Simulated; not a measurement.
**Simulated STM of Cr monolayer on Rh(100), started antiferromagnetic**

What would an STM show on Cr monolayer on Rh(100), started antiferromagnetic at several biases?

Main program and level: unnamed code; plane-wave DFT, PBE, built-in PAW, in the first sound run; inputs show where later runs differ.

### Step 1. The structure

The cell holds 10 atoms: 8 Rh and 2 Cr. Cell: a = 3.800 Å, b = 3.800 Å, c = 24.576 Å, α = 90.0°, β = 90.0°, γ = 90.0°. Vacuum lies along c.

### Step 2. Relaxation

The structure is relaxed first, because levels and dipoles at a surface follow the positions of the outer atoms.

input.yaml reads:

```yaml
crystal:
  lattice:
    - [3.8, 0.0, 0.0]
    - [0.0, 3.8, 0.0]
    - [0.0, 0.0, 24.575915493]
  atoms:
    - { symbol: Rh, position: [0.0, 0.0, 0.3458670747] }
    - { symbol: Rh, position: [0.5, 0.5, 0.3458670747] }
    - { symbol: Rh, position: [0.0, 0.5, 0.4231785385] }
    - { symbol: Rh, position: [0.5, 0.0, 0.4231785385] }
    - { symbol: Rh, position: [0.0, 0.0, 0.5004900022] }
    - { symbol: Rh, position: [0.5, 0.5, 0.5004900022] }
    - { symbol: Rh, position: [0.0, 0.5, 0.577801466] }
    - { symbol: Rh, position: [0.5, 0.0, 0.577801466] }
    - { symbol: Cr, position: [0.0, 0.0, 0.6541329253], spin: 3.0 }
    - { symbol: Cr, position: [0.5, 0.5, 0.6541329253], spin: -3.0 }
magnetization:
  spin_polarized: true
kpoints:
  mp_grid: { grid: [7, 7, 1] }
hamiltonian:
  xc: pbe
scf:
  occupations: { method: fermi_dirac, width: 0.1 }
  convergence: { dr2_threshold: 1.0e-08 }
efield:
  axis: 3
  dipole_correction: true
  ramp_position: 0.97
  ramp_width: 0.06
relax:
  f_tol: 0.015
  max_steps: 90
  constraints: [{ sites: [0, 1, 2, 3] }]
output:
  write_potential: true
  write_density: true
  volumetric_format: npy
```

Command:

```sh
> dft run input.yaml --threads 4 --pin off --max-ram 6144MiB --backend cpu --events-out ev --progress --plain --runs-dir out
```

Numbers of over 12 decimals in the logs are rounded to 6 here.

Log:

```text
Engine: dft, x86_64-unknown-linux-gnu
Pseudopotentials: kind: paw
Pseudopotential: Rh, paw, valence charge 17, recommended cutoff 420 eV (normal), Rh.paw
Pseudopotential: Cr, paw, valence charge 14, recommended cutoff 420 eV (normal), Cr.paw
Functional definition: PBE
  parameter kappa = 0.804
  parameter beta = 0.066725
  exchange = pbe_x(kappa = kappa, mu = beta*pi^2/3)
  correlation = pbe_c(beta = beta)
Crystal: 10 atoms, lattice volume = 354.876 Å³
Basis set: ecut = 420 eV, 6923 PW (Γ), exchange–correlation on 54×54×360 points (8 copies of the dense FFT grid, shifted against one another)
Bands: 102, of which v1, the nominal top of the filled ones, is band 82 counted from 1 (81 counted from 0)
Symmetry: 8 space group operations
k-points: 10 of 49
Non-local potential: Rh, projectors of the file, l = 0: 3, l = 1: 2, l = 2: 2, l = 3: 1
Non-local potential: Cr, projectors of the file, l = 0: 3, l = 1: 2, l = 2: 3, l = 3: 1
PAW form: soft (Blöchl's): semilocal exchange-correlation on the pseudo side does not see the compensation charge
PAW one-centre angular grid: Rh, 590 points (default); XC on 64 Gauss nodes
PAW one-centre angular grid: Cr, 590 points (default); XC on 64 Gauss nodes
Initial density: superposition of atomic densities (neutral atoms: chi_scale 0, normalization atom)
Starting moments: Σ|m| = 6 μB on 2 of 10 sites
Initial wavefunctions: pseudopotential atomic-orbital guess
Functional: x = pbe(κ = 0.804, μ = 0.219515), c = pbe(β = 0.066725)
SCF iter   1: F=—  HF=-57979.611230 eV  |F-HF|=—  |Δ(HF+E_count)|=         —  Δρ=3.65e-2 (↑3.65e-2 ↓3.65e-2)  dr2=2.90e1  dr2_m=6.55e-2  M=0.001 μB ∫|m|=5.524 μB  β_m=0.30  ethr=3.10e-3  p=-0.000 e·Å  D=-6.32e-7 V/Å  ΔV_dip=0.00 eV  dr2_dipole=2.41e-1  V_vac-E_F(+/−)=5.86/5.86 eV  ⟨swp⟩=7.5  Hψ=8662  notcnv=0  defer=16
Mixer restart at iter 1: flushing history
efield: sawtooth ramp at fractional position 0.9700 (set: `efield.ramp_position`, or a place that a band, a saddle search or an elastic batch's reference lends), width 0.0600; the density the first Hamiltonian is built on has a dipole p = -0.000 e·Å; the dipole correction subtracts the counter field D = -6.32e-7 V/Å, which shifts the + side's vacuum level by +0.00 eV against the − side's; the planar-averaged density in the ramp window peaks in size at 3.8e-6 e/Å³
preconditioner: auto → LDOS  [metal: Δε(μ)=0.028 eV  Ē_g=5.540 eV  σ=0.100 eV  W_gap=0.07  n_scr=90 (ndim 8)  ℏωp=18.1 eV  f_vac=0.550  D(μ)=13.34/eV (n_scr^D=116)]
spin=Collinear: LDOS preconditioning applied to the charge; magnetization (m = ρ↑ − ρ↓) channel mixes plain (no charge-response kernel on spin).
SCF iter   2: F=—  HF=-57974.707586 eV  |F-HF|=—  |Δ(HF+E_count)|=    4.90e0  Δρ=1.65e-2 (↑1.65e-2 ↓1.65e-2)  dr2=6.95e0  dr2_m=5.68e-2  M=-0.001 μB ∫|m|=5.838 μB  β_m=0.38  ethr=3.10e-3  p=0.006 e·Å  D=3.17e-3 V/Å  ΔV_dip=-0.08 eV  dr2_dipole=1.63e-3  V_vac-E_F(+/−)=5.50/5.58 eV  ⟨swp⟩=2.8  Hψ=4282  notcnv=0  defer=44
density mixer auto → msr1: a metal under ldos (density of states about μ 2.87 of a free-electron gas's, 90 screened modes)
SCF iter   3: F=—  HF=-57974.025587 eV  |F-HF|=—  |Δ(HF+E_count)|=   6.82e-1  Δρ=7.94e-3 (↑7.93e-3 ↓7.94e-3)  dr2=8.08e-1  dr2_m=8.49e-2  M=-0.001 μB ∫|m|=6.137 μB  β_m=0.60  ethr=3.10e-3  p=0.023 e·Å  D=1.18e-2 V/Å  ΔV_dip=-0.29 eV  dr2_dipole=3.23e-2  V_vac-E_F(+/−)=5.06/5.35 eV  ⟨swp⟩=2.4  Hψ=3272  notcnv=0  defer=46
SCF iter   4: F=—  HF=-57974.075297 eV  |F-HF|=—  |Δ(HF+E_count)|=   4.97e-2  Δρ=3.38e-3 (↑3.37e-3 ↓3.38e-3)  dr2=3.22e-2  dr2_m=3.17e-2  M=-0.000 μB ∫|m|=6.477 μB  β_m=0.67  ethr=4.92e-4  p=0.035 e·Å  D=1.77e-2 V/Å  ΔV_dip=-0.43 eV  dr2_dipole=7.01e-5  V_vac-E_F(+/−)=4.67/5.11 eV  ⟨swp⟩=2.6  Hψ=3082  notcnv=0  defer=46
SCF iter   5: F=—  HF=-57974.135167 eV  |F-HF|=—  |Δ(HF+E_count)|=         —  Δρ=5.59e-3 (↑5.59e-3 ↓5.59e-3)  dr2=7.99e-2  dr2_m=9.52e-2  M=0.000 μB ∫|m|=6.953 μB  β_m=0.67  ethr=1.96e-5  p=0.040 e·Å  D=2.02e-2 V/Å  ΔV_dip=-0.50 eV  dr2_dipole=1.56e-2  V_vac-E_F(+/−)=4.58/5.07 eV  ⟨swp⟩=2.7  Hψ=4345  notcnv=0  defer=48
SCF iter   6: F=—  HF=-57974.116688 eV  |F-HF|=—  |Δ(HF+E_count)|=   1.85e-2  Δρ=1.21e-3 (↑1.21e-3 ↓1.21e-3)  dr2=1.39e-2  dr2_m=4.41e-3  M=-0.000 μB ∫|m|=6.961 μB  β_m=0.75  ethr=1.96e-5  p=0.043 e·Å  D=2.17e-2 V/Å  ΔV_dip=-0.53 eV  dr2_dipole=5.85e-3  V_vac-E_F(+/−)=4.51/5.04 eV  ⟨swp⟩=2.0  Hψ=3369  notcnv=0  defer=48
SCF iter   7: F=—  HF=-57974.117700 eV  |F-HF|=—  |Δ(HF+E_count)|=   1.01e-3  Δρ=1.10e-3 (↑1.09e-3 ↓1.10e-3)  dr2=5.03e-3  dr2_m=2.90e-3  M=-0.000 μB ∫|m|=7.008 μB  β_m=0.58  ethr=8.47e-6  p=0.042 e·Å  D=2.14e-2 V/Å  ΔV_dip=-0.53 eV  dr2_dipole=3.55e-4  V_vac-E_F(+/−)=4.51/5.04 eV  ⟨swp⟩=2.0  Hψ=3023  notcnv=0  defer=48
SCF iter   8: F=—  HF=-57974.116313 eV  |F-HF|=—  |Δ(HF+E_count)|=   1.39e-3  Δρ=1.46e-4 (↑1.46e-4 ↓1.45e-4)  dr2=1.32e-4  dr2_m=5.79e-5  M=-0.000 μB ∫|m|=6.995 μB  β_m=0.64  ethr=3.07e-6  p=0.043 e·Å  D=2.22e-2 V/Å  ΔV_dip=-0.54 eV  dr2_dipole=7.65e-6  V_vac-E_F(+/−)=4.49/5.04 eV  ⟨swp⟩=2.0  Hψ=2934  notcnv=0  defer=48
SCF iter   9: F=—  HF=-57974.116336 eV  |F-HF|=—  |Δ(HF+E_count)|=   2.29e-5  Δρ=7.75e-5 (↑7.61e-5 ↓7.75e-5)  dr2=7.64e-5  dr2_m=1.49e-5  M=-0.000 μB ∫|m|=7.003 μB  β_m=0.64  ethr=8.03e-8  p=0.044 e·Å  D=2.26e-2 V/Å  ΔV_dip=-0.55 eV  dr2_dipole=1.85e-5  V_vac-E_F(+/−)=4.48/5.03 eV  ⟨swp⟩=3.5  Hψ=4382  notcnv=0  defer=48
SCF iter  10: F=—  HF=-57974.116342 eV  |F-HF|=—  |Δ(HF+E_count)|=   6.20e-6  Δρ=2.60e-5 (↑2.59e-5 ↓2.60e-5)  dr2=4.74e-6  dr2_m=1.25e-6  M=-0.000 μB ∫|m|=7.009 μB  β_m=0.69  ethr=4.66e-8  p=0.045 e·Å  D=2.28e-2 V/Å  ΔV_dip=-0.56 eV  dr2_dipole=2.91e-7  V_vac-E_F(+/−)=4.47/5.03 eV  ⟨swp⟩=2.0  Hψ=2739  notcnv=0  defer=48
SCF iter  11: F=—  HF=-57974.116344 eV  |F-HF|=—  |Δ(HF+E_count)|=   1.44e-6  Δρ=2.06e-5 (↑2.04e-5 ↓2.06e-5)  dr2=1.71e-6  dr2_m=1.13e-6  M=-0.000 μB ∫|m|=7.010 μB  β_m=0.84  ethr=2.89e-9  p=0.045 e·Å  D=2.29e-2 V/Å  ΔV_dip=-0.56 eV  dr2_dipole=2.85e-7  V_vac-E_F(+/−)=4.47/5.03 eV  ⟨swp⟩=3.0  Hψ=3752  notcnv=0  defer=48
SCF iter  12: F=—  HF=-57974.116345 eV  |F-HF|=—  |Δ(HF+E_count)|=   7.40e-7  Δρ=6.55e-6 (↑6.55e-6 ↓6.47e-6)  dr2=1.23e-7  dr2_m=1.15e-7  M=-0.000 μB ∫|m|=7.010 μB  β_m=0.92  ethr=1.04e-9  p=0.045 e·Å  D=2.29e-2 V/Å  ΔV_dip=-0.56 eV  dr2_dipole=4.29e-9  V_vac-E_F(+/−)=4.47/5.03 eV  ⟨swp⟩=2.3  Hψ=2984  notcnv=0  defer=48
[...]
efield: sawtooth ramp at fractional position 0.9700 (set: `efield.ramp_position`, or a place that a band, a saddle search or an elastic batch's reference lends), width 0.0600; the density the first Hamiltonian is built on has a dipole p = 0.044 e·Å; the dipole correction subtracts the counter field D = 2.25e-2 V/Å, which shifts the + side's vacuum level by -0.55 eV against the − side's; the planar-averaged density in the ramp window peaks in size at 6.6e-6 e/Å³
preconditioner: auto → LDOS  [metal: Δε(μ)=0.040 eV  Ē_g=5.153 eV  σ=0.100 eV  W_gap=0.10  n_scr=60 (ndim 8)  ℏωp=18.1 eV  f_vac=0.552  D(μ)=13.87/eV (n_scr^D=124)]
spin=Collinear: LDOS preconditioning applied to the charge; magnetization (m = ρ↑ − ρ↓) channel mixes plain (no charge-response kernel on spin).
SCF iter   2: F=—  HF=-57974.176975 eV  |F-HF|=—  |Δ(HF+E_count)|=   1.03e-3  Δρ=6.40e-5 (↑6.40e-5 ↓6.40e-5)  dr2=1.78e-5  dr2_m=6.93e-6  M=0.000 μB ∫|m|=6.733 μB  β_m=0.50  ethr=2.67e-8  p=0.044 e·Å  D=2.25e-2 V/Å  ΔV_dip=-0.55 eV  dr2_dipole=1.04e-9  V_vac-E_F(+/−)=4.46/5.02 eV  ⟨swp⟩=2.0  Hψ=3091  notcnv=0  defer=48
density mixer auto → msr1: a metal under ldos (density of states about μ 2.88 of a free-electron gas's, 90 screened modes)
SCF iter   3: F=—  HF=-57974.176974 eV  |F-HF|=—  |Δ(HF+E_count)|=   5.53e-7  Δρ=2.03e-5 (↑2.03e-5 ↓2.03e-5)  dr2=1.73e-6  dr2_m=8.70e-7  M=-0.000 μB ∫|m|=6.734 μB  β_m=0.53  ethr=1.09e-8  p=0.044 e·Å  D=2.26e-2 V/Å  ΔV_dip=-0.55 eV  dr2_dipole=1.92e-8  V_vac-E_F(+/−)=4.46/5.02 eV  ⟨swp⟩=2.1  Hψ=2922  notcnv=0  defer=48
SCF iter   4: F=—  HF=-57974.176974 eV  |F-HF|=—  |Δ(HF+E_count)|=   6.35e-8  Δρ=2.58e-6 (↑2.58e-6 ↓2.55e-6)  dr2=1.11e-7  dr2_m=5.27e-9  M=0.000 μB ∫|m|=6.733 μB  β_m=0.52  ethr=1.05e-9  p=0.044 e·Å  D=2.26e-2 V/Å  ΔV_dip=-0.55 eV  dr2_dipole=2.07e-9  V_vac-E_F(+/−)=4.46/5.02 eV  ⟨swp⟩=2.0  Hψ=3358  notcnv=0  defer=48
SCF iter   5: F=—  HF=-57974.176974 eV  |F-HF|=—  |Δ(HF+E_count)|=   7.96e-8  Δρ=1.45e-6 (↑1.45e-6 ↓1.45e-6)  dr2=2.05e-8  dr2_m=3.45e-9  M=-0.000 μB ∫|m|=6.733 μB  β_m=0.57  ethr=6.76e-11  p=0.044 e·Å  D=2.26e-2 V/Å  ΔV_dip=-0.55 eV  dr2_dipole=4.93e-9  V_vac-E_F(+/−)=4.46/5.02 eV  ⟨swp⟩=3.1  Hψ=3550  notcnv=0  defer=48
SCF iter   6: F=—  HF=-57974.176974 eV  |F-HF|=—  |Δ(HF+E_count)|=   5.30e-8  Δρ=5.54e-7 (↑5.54e-7 ↓5.48e-7)  dr2=1.39e-8  dr2_m=5.80e-10  M=-0.000 μB ∫|m|=6.733 μB  β_m=0.55  ethr=1.25e-11  p=0.044 e·Å  D=2.26e-2 V/Å  ΔV_dip=-0.55 eV  dr2_dipole=6.39e-9  V_vac-E_F(+/−)=4.46/5.02 eV  ⟨swp⟩=2.0  Hψ=2919  notcnv=0  defer=48
SCF iter   7: F=-57974.176974 eV  HF=-57974.176974 eV  |F-HF|=7.58e-9  |Δ(HF+E_count)|=   1.36e-8  Δρ=2.73e-7 (↑2.73e-7 ↓2.69e-7)  dr2=6.25e-9  dr2_m=9.12e-11  M=-0.000 μB ∫|m|=6.733 μB  ethr=6.10e-12  p=0.044 e·Å  D=2.26e-2 V/Å  ΔV_dip=-0.55 eV  dr2_dipole=3.06e-9  V_vac-E_F(+/−)=4.46/5.02 eV  ⟨swp⟩=7.1  Hψ=11952  notcnv=0
SCF 5 converged in 7 iterations: F = -57974.176974 eV  dr2 = 6.25e-9
relax step   5: F+E_penalty+E_count = -57974.17697431 eV  Δ(F+E_penalty+E_count) = -4.168e-5 eV  max|allowed force component| = 1.058e-3 eV/Å  Δτ_max = 0.0020 Å  (7 SCF iters, accepted)
NSCF: frozen V_eff on 10 k-points
the band table was solved once a step of the walk had ended and its energy, with any forces and stress, was formed, with the checks that follow a solve (10151 applications of the Hamiltonian). They found nothing against the state; the energy, forces and stress were not computed again (output.eigenvalues in the input reference)
WARN: The output density's exchange-correlation potential varies sharply where the density is thin. Do not read a vacuum level from v_tot or v_xc, or from such a field of the output density. On a cell that repeats whose density bears no net charge and no dipole along the vacuum's axis use v_es (v_loc + v_h of the components); under efield.dipole_correction with no amplitude use v_es + v_field, which holds any externa [...]
SCF converged after 7 iterations
Magnetization: -0.0000 μB (82.0000 up, 82.0000 down)
Absolute magnetization: 6.7334 μB (∫|ρ↑−ρ↓|, with the PAW one-centre terms)
Spin contamination: 2.9993 ħ² per cell (⟨S²⟩ above its minimum at these occupations)
Per-site moments (μB) at R_I (Å): [(-0.039026, 1.108390), (0.039027, 1.108390), (1.5312658457235654e-8, 1.108390), (1.5312658495087895e-8, 1.108390), (0.065575, 1.108390), (-0.065575, 1.108390), (1.7682393732226243e-8, 1.076648), (1.7682393672543083e-8, 1.076648), (2.813995, 1.076648), (-2.813995, 1.076648)]
Free energy (F): -57974.176974 eV
Harris-Foulkes:  -57974.176974 eV  (|F-HF|=7.58e-9)
Internal energy: -57973.707670 eV  (E = F + TS)
E sigma→0 (E₀):  -57973.942322 eV
Entropy (-TS):   -0.469305 eV (-46.930 meV/atom)
Fermi energy:    5.321693 eV
Dipole field:    D = 0.022625 V/Å  (p = 0.044371 e·Å, saw-weighted, corrected)
Work function:   Φ+ = 4.4642 eV   Φ− = 5.0202 eV
Levels:          The Fermi level and band energies are counted from a zero that moves with the ramp; work functions are not
--- Per-component energies (eV) ---
  E_band       = -3631.491038
  E_kinetic    = 5265.405090
  E_local      = -284276.219409  (includes V_loc(G=0)·N_el)
  E_nonlocal   = 3008.971314
  E_hartree    = 138802.364287
  E_xc         = -2046.393418
  E_vxc        = -2573.522388  (∫ρ·V_xc dr)
  E_paw        = -31094.407455  (= ΣΔE_a)
  E_vpaw       = -2661.257206  (= ΣTr[D̂ρ^β])
  E_aug_tail   = 0.007601  (compensation charges beyond the density's cutoff)
  E_efield     = 0.000502  (sawtooth field / dipole correction)
  E_vefield    = 0.408826  (∫n·V_field dr)
  E_ewald      = 112366.563818
  E_smearing   = -0.469305  (= −TS)
  E_closure    = 0.000000  (closes the sum)
  Σ components = -57974.176974   (vs F -57974.176974, Δ=0.00e0)
--- Forces (eV/Å), atoms counted from 1 ---
  atom   1  Rh     0.00000000     0.00000000     0.24879635
  atom   2  Rh     0.00000000     0.00000000     0.24879602
  atom   3  Rh    -0.00000000     0.00000000    -0.24902752
  atom   4  Rh    -0.00000000     0.00000000    -0.24902752
  atom   5  Rh    -0.00000000    -0.00000000    -0.00082242
  atom   6  Rh    -0.00000000     0.00000000    -0.00082248
  atom   7  Rh     0.00000000     0.00000000     0.00105754
  atom   8  Rh     0.00000000     0.00000000     0.00105754
  atom   9  Cr    -0.00000000     0.00000000    -0.00001631
  atom  10  Cr    -0.00000000    -0.00000000    -0.00001807
  max |Σ_I F_I| component: 2.69e-5 eV/Å
--- Band table (eV; the first three rows and the last of 20) ---
  k-point 0 ↑: bands = [... 78 lower, 5.5715, 5.6110, 5.6110, 5.7701, 5.9164, 5.9825, 5.9825, 6.3100, ... 16 higher]
  k-point 1 ↑: bands = [... 78 lower, 5.4153, 5.5038, 5.5169, 5.5739, 5.6851, 5.7368, 5.8761, 5.9943, ... 16 higher]
  k-point 2 ↑: bands = [... 78 lower, 4.9366, 5.0558, 5.1457, 5.2944, 5.3584, 5.3670, 5.4834, 5.5113, ... 16 higher]
  k-point 9 ↓: bands = [... 78 lower, 4.9243, 5.1122, 5.2234, 5.5227, 5.5274, 5.6569, 5.6675, 5.8445, ... 16 higher]
--- Relaxed structure (5 steps of the walk, 5 accepted, 0 SCFs on fresh bases) ---
  F+E_penalty+E_count = -57974.17697431 eV   max|allowed force component| = 1.058e-3 eV/Å
  atoms:
    - { symbol: Rh, position: [0.0, 0.0, 0.3458670747] }
    - { symbol: Rh, position: [0.500000, 0.500000, 0.3458670747] }
    - { symbol: Rh, position: [0.0, 0.500000, 0.4231785385] }
    - { symbol: Rh, position: [0.500000, 0.0, 0.4231785385] }
    - { symbol: Rh, position: [3.58728405889415e-19, 0, 0.500775] }
    - { symbol: Rh, position: [0.500000, 0.500000, 0.500775] }
    - { symbol: Rh, position: [4.662873492230367e-18, 0.500000, 0.581512] }
    - { symbol: Rh, position: [0.500000, 0.0, 0.581512] }
    - { symbol: Cr, position: [2.4578255579274936e-19, 0, 0.654329] }
    - { symbol: Cr, position: [0.500000, 0.500000, 0.654329] }
```

It took 40 s on 4 threads of AMD EPYC 9R45, shared host; peak memory 1.4 GiB; 2.6 min of CPU time.

The steps of the relaxation:

| step | energy less that of the first step (eV) | largest force component (eV/Å) |
| --- | --- | --- |
| 1 | 0.0000 | 0.7114 |
| 2 | -0.0478 | 0.1960 |
| 3 | -0.0540 | 0.1800 |
| 4 | -0.0606 | 0.0207 |
| 5 | -0.0606 | 0.0011 |

The run keeps the 8 symmetry operations that it works with, so distortions that break them were not tested.

The atoms that moved most (Å):

| atom | dx | dy | dz | length |
| --- | --- | --- | --- | --- |
| Rh7 | 0.000 | 0.000 | 0.091 | 0.091 |
| Rh8 | 0.000 | 0.000 | 0.091 | 0.091 |
| Rh6 | 0.000 | 0.000 | 0.007 | 0.007 |
| Rh5 | 0.000 | 0.000 | 0.007 | 0.007 |

The relaxed structure:

```cif
data_structure
_symmetry_space_group_name_H-M 'P 1'
_symmetry_Int_Tables_number 1
_cell_length_a 3.8000
_cell_length_b 3.8000
_cell_length_c 24.5759
_cell_angle_alpha 90.000
_cell_angle_beta 90.000
_cell_angle_gamma 90.000
_cell_volume 354.88
loop_
_atom_site_label
_atom_site_type_symbol
_atom_site_fract_x
_atom_site_fract_y
_atom_site_fract_z
_atom_site_occupancy
Rh1 Rh 0.00000 0.00000 0.34587 1
Rh2 Rh 0.50000 0.50000 0.34587 1
Rh3 Rh 0.00000 0.50000 0.42318 1
Rh4 Rh 0.50000 0.00000 0.42318 1
Rh5 Rh 0.00000 0.00000 0.50078 1
Rh6 Rh 0.50000 0.50000 0.50078 1
Rh7 Rh 0.00000 0.50000 0.58151 1
Rh8 Rh 0.50000 0.00000 0.58151 1
Cr9 Cr 0.00000 0.00000 0.65433 1
Cr10 Cr 0.50000 0.50000 0.65433 1
```

This step gave:

- energy at zero smearing: -57973.9423 eV
- work function, upper face: 4.464 eV
- work function, lower face: 5.020 eV
- dipole along the normal: 0.04437 e·Å
- step between the vacuum levels: -0.5560 eV

Site moment by atom:

| atom | site moment (μB) |
| --- | --- |
| Rh1 | -0.04 |
| Rh2 | 0.04 |
| Rh3 | 0.00 |
| Rh4 | 0.00 |
| Rh5 | 0.07 |
| Rh6 | -0.07 |
| Rh7 | 0.00 |
| Rh8 | 0.00 |
| Cr9 | 2.81 |
| Cr10 | -2.81 |

The relaxation took 5 steps and lowered the energy by 0.061 eV; the largest force on the free atoms ends at 0.0011 eV/Å.

The work function of the upper face is 4.46 eV.

(Part 1 of 3 ends here.)

[Logs are printed without paths, hosts, clocks, repeated set-up lines and the standing remarks that a program may print on its own settings, such as how far it seeks lower states.]

[Hosts, paths, dates, database ids (printed as entryN), source tags and the programs' standing remarks are cut or masked in the printed files.]
